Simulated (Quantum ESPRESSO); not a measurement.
# Angle-resolved view of the (001) face of hcp Ti (10-atom slab)

Wanted: the bands by layer, the work function or ionisation potential, and valence spectra of the (001) face of hcp Ti (10-atom slab).

Program: Quantum ESPRESSO 7.5. Level of theory: DFT, PBEsol, plane waves, ultrasoft GBRV pseudopotentials, scalar-relativistic. Results are calculated unless marked as measured.

### Step 1. The starting structure

The cell holds 10 atoms: 10 Ti. Its edges and angles: a = 2.951 Å, b = 2.951 Å, c = 35.075 Å, α = 90.0°, β = 90.0°, γ = 60.0°. It derives from Ti. How the cell was made: stoichiometric; both faces alike; layers: 10. Regions: L1, 1 atom (1 Ti); L2, 1 atom (1 Ti); L3, 1 atom (1 Ti); mid, 2 atoms (2 Ti); rest, 5 atoms (5 Ti). Vacuum lies along c.

### Step 2. Relaxing the atoms

The cut or typed positions aren't at rest, and spectra shift with geometry, so the relaxation comes first. 4 atoms are held to stand for the bulk.

Input file relax.in:

```
&control
  calculation = 'relax'
  prefix = 'pes'
  outdir = './tmp'
  pseudo_dir = './pp'
  tprnfor = .true.
  nstep = 45
  forc_conv_thr = 0.00117
/
&system
  ibrav = 0
  nat = 10
  ntyp = 1
  ecutwfc = 40.0
  ecutrho = 200.0
  occupations = 'smearing'
  nbnd = 70
  smearing = 'fd'
  degauss = 0.00367
/
&electrons
  conv_thr = 6e-08
  mixing_beta = 0.3
  electron_maxstep = 120
  mixing_mode = 'local-TF'
/
&ions
/
ATOMIC_SPECIES
Ti 47.8670 ti_pbesol_v1.4.uspp.F.UPF
CELL_PARAMETERS angstrom
 2.951000000 0.000000000 0.000000000
 1.475500000 2.555640967 0.000000000
 0.000000000 0.000000000 35.074566500
ATOMIC_POSITIONS crystal
Ti 0.000000000 0.000000000 0.800425188
Ti 0.666666667 0.666666667 0.733664035
Ti 0.000000000 0.000000000 0.666902882
Ti 0.666666667 0.666666667 0.600141729 0 0 0
Ti 0.000000000 0.000000000 0.533380576 0 0 0
Ti 0.666666667 0.666666667 0.466619424 0 0 0
Ti 0.000000000 0.000000000 0.399858271 0 0 0
Ti 0.666666667 0.666666667 0.333097118
Ti 0.000000000 0.000000000 0.266335965
Ti 0.666666667 0.666666667 0.199574812
K_POINTS automatic
12 12 1 0 0 0
```

Run with:

```
$ OMP_NUM_THREADS=1 mpirun -n 4 pw.x -nk 4 -in relax.in > relax.out
```

What it wrote:

```text
Program PWSCF v.7.5 starts

     This program is part of the open-source Quantum ESPRESSO suite
     for quantum simulation of materials; please cite
         "P. Giannozzi et al., J. Phys.:Condens. Matter 21 395502 (2009);
         "P. Giannozzi et al., J. Phys.:Condens. Matter 29 465901 (2017);
         "P. Giannozzi et al., J. Chem. Phys. 152 154105 (2020);
          URL
     in publications or presentations arising from this work. More details at

     Parallel version (MPI & OpenMP), running on       4 processor cores
     Number of MPI processes:                 4
     Threads/MPI process:                     1

     MPI processes distributed on     1 nodes
     124175 MiB available memory on the printing compute node when the environment starts

     Current dimensions of program PWSCF are:
     Max number of different atomic species (ntypx) = 10
     Max number of k-points (npk) =  40000
     Max angular momentum in pseudopotentials (lmaxx) =  4
     Message from routine setup:
     using ibrav=0 with symmetry is DISCOURAGED, use correct ibrav instead

     K-points division:     npool     =       4
     Subspace diagonalization in iterative solution of the eigenvalue problem:
     a serial algorithm will be used

     G-vector sticks info
     --------------------
     sticks:   dense  smooth     PW     G-vecs:    dense   smooth      PW
     Sum         433     349    109                85535    61143   11179

     Using Slab Decomposition

     bravais-lattice index     =            0
     lattice parameter (alat)  =       5.5766  a.u.
     unit-cell volume          =    1785.0812 (a.u.)^3
     number of atoms/cell      =           10
     number of atomic types    =            1
     number of electrons       =       120.00
     number of Kohn-Sham states=           70
     kinetic-energy cutoff     =      40.0000  Ry
     charge density cutoff     =     200.0000  Ry
     scf convergence threshold =      6.0E-08
     mixing beta               =       0.3000
     number of iterations used =            8  local-TF  mixing
     energy convergence thresh.=      1.0E-04
     force convergence thresh. =      1.2E-03
     Exchange-correlation= SLA  PW   PSX  PSC
                           (   1   4  10   8   0   0   0)
     nstep                     =           45

     celldm(1)=   5.576582  celldm(2)=   0.000000  celldm(3)=   0.000000
     celldm(4)=   0.000000  celldm(5)=   0.000000  celldm(6)=   0.000000

     crystal axes: (cart. coord. in units of alat)
               a(1) = (   1.000000   0.000000   0.000000 )
               a(2) = (   0.500000   0.866025   0.000000 )
               a(3) = (   0.000000   0.000000  11.885655 )

     reciprocal axes: (cart. coord. in units 2 pi/alat)
               b(1) = (  1.000000 -0.577350  0.000000 )
[...]
k = 0.1667 0.3849 0.0000 (  7607 PWs)   bands (ev):

[...]
k = 0.2500-0.6255 0.0000 (  7591 PWs)   bands (ev):

[...]
7.3852   7.4348   7.4944   7.5436   7.6196   7.7738

          k = 0.3333-0.5774 0.0000 (  7608 PWs)   bands (ev):

[...]
5.9600   6.0031   6.0354   6.0423   6.0423   6.0594   6.0731   6.1497
     6.1497   6.4888   6.4888   7.0996   7.0996   7.2104   7.2104   7.3467
     7.3467   7.3989   7.3990   7.4520   7.4520   7.6014

     the Fermi energy is     7.2784 ev

!    total energy              =   -1191.30096599 Ry
[...]
smearing contrib. (-TS)   =      -0.00806235 Ry
     internal energy E=F+TS    =   -1191.29290364 Ry

     The total energy is F=E-TS. E is the sum of the following terms:
     one-electron contribution =   -9088.31310713 Ry
     hartree contribution      =    4556.97035594 Ry
     xc contribution           =    -178.44803180 Ry
     ewald contribution        =    3518.49787936 Ry

     convergence has been achieved in  30 iterations

[...]
Forces acting on atoms (cartesian axes, Ry/au):

[...]
atom    9 type  1   force =     0.00000000    0.00000000    0.00020183
     atom   10 type  1   force =     0.00000000    0.00000000    0.00475485

     Total force =     0.009839     Total SCF correction =     0.000084
     Energy error            =      8.8E-04 Ry
     Gradient error          =      5.1E-03 Ry/Bohr

     number of scf cycles    =  12
     number of bfgs steps    =  11

     energy             old  =   -1191.3000843874 Ry
     energy             new  =   -1191.3009659890 Ry

     CASE: energy            _new < energy            _old

     new trust radius        =       0.0934968547 bohr
     new conv_thr            =       0.0000000026 Ry

ATOMIC_POSITIONS (crystal)
[...]
Ti               0.6666666670        0.6666666670        0.4666194240    0   0   0
Ti               0.0000000000        0.0000000000        0.3998582710    0   0   0
[...]
Ti               0.0000000000        0.0000000000        0.2677566034
Ti               0.6666666670        0.6666666670        0.2071265234

     XML data file
     NEW-OLD atomic charge density approx. for the potential

     Check: negative core charge=   -0.000006

[...]
per-process dynamical memory:   164.5 Mb

     Self-consistent Calculation

[...]
c_bands:  3 eigenvalues not converged
[...]
c_bands:  3 eigenvalues not converged
[...]
total cpu time spent up to now is     4312.5 secs

     total energy              =   -1191.30182965 Ry
     estimated scf accuracy    <       0.00016634 Ry

     iteration # 24     ecut=    40.00 Ry     beta= 0.30
     Davidson diagonalization with overlap
     ethr =  1.39E-07,  avg # of iterations =  3.9

     negative rho (up, down):  1.289E-02 0.000E+00

     total cpu time spent up to now is     4324.5 secs

     total energy              =   -1191.30185757 Ry
     estimated scf accuracy    <       0.00010409 Ry

     iteration # 25     ecut=    40.00 Ry     beta= 0.30
     Davidson diagonalization with overlap
     ethr =  8.67E-08,  avg # of iterations =  3.4

     negative rho (up, down):  1.343E-02 0.0
```

Elapsed: 89 min, on 4 MPI ranks of Intel Xeon at 2.50GHz (Skylake/Cascade Lake), shared host.

The run was cut off at its time limit.

[end of part 1 of 4]

[Logs are printed without paths, hosts, clocks, repeated set-up lines and the standing remarks that a program may print on its own settings, such as how far it seeks lower states.]

[Hosts, paths, dates, database ids (printed as entryN), source tags and the programs' standing remarks are cut or masked in the printed files.]

[Maps of the electrostatic potential energy from the unnamed code leave out the sawtooth potential of an applied field or a dipole correction, so their vacuum need not be flat; work functions include it.]
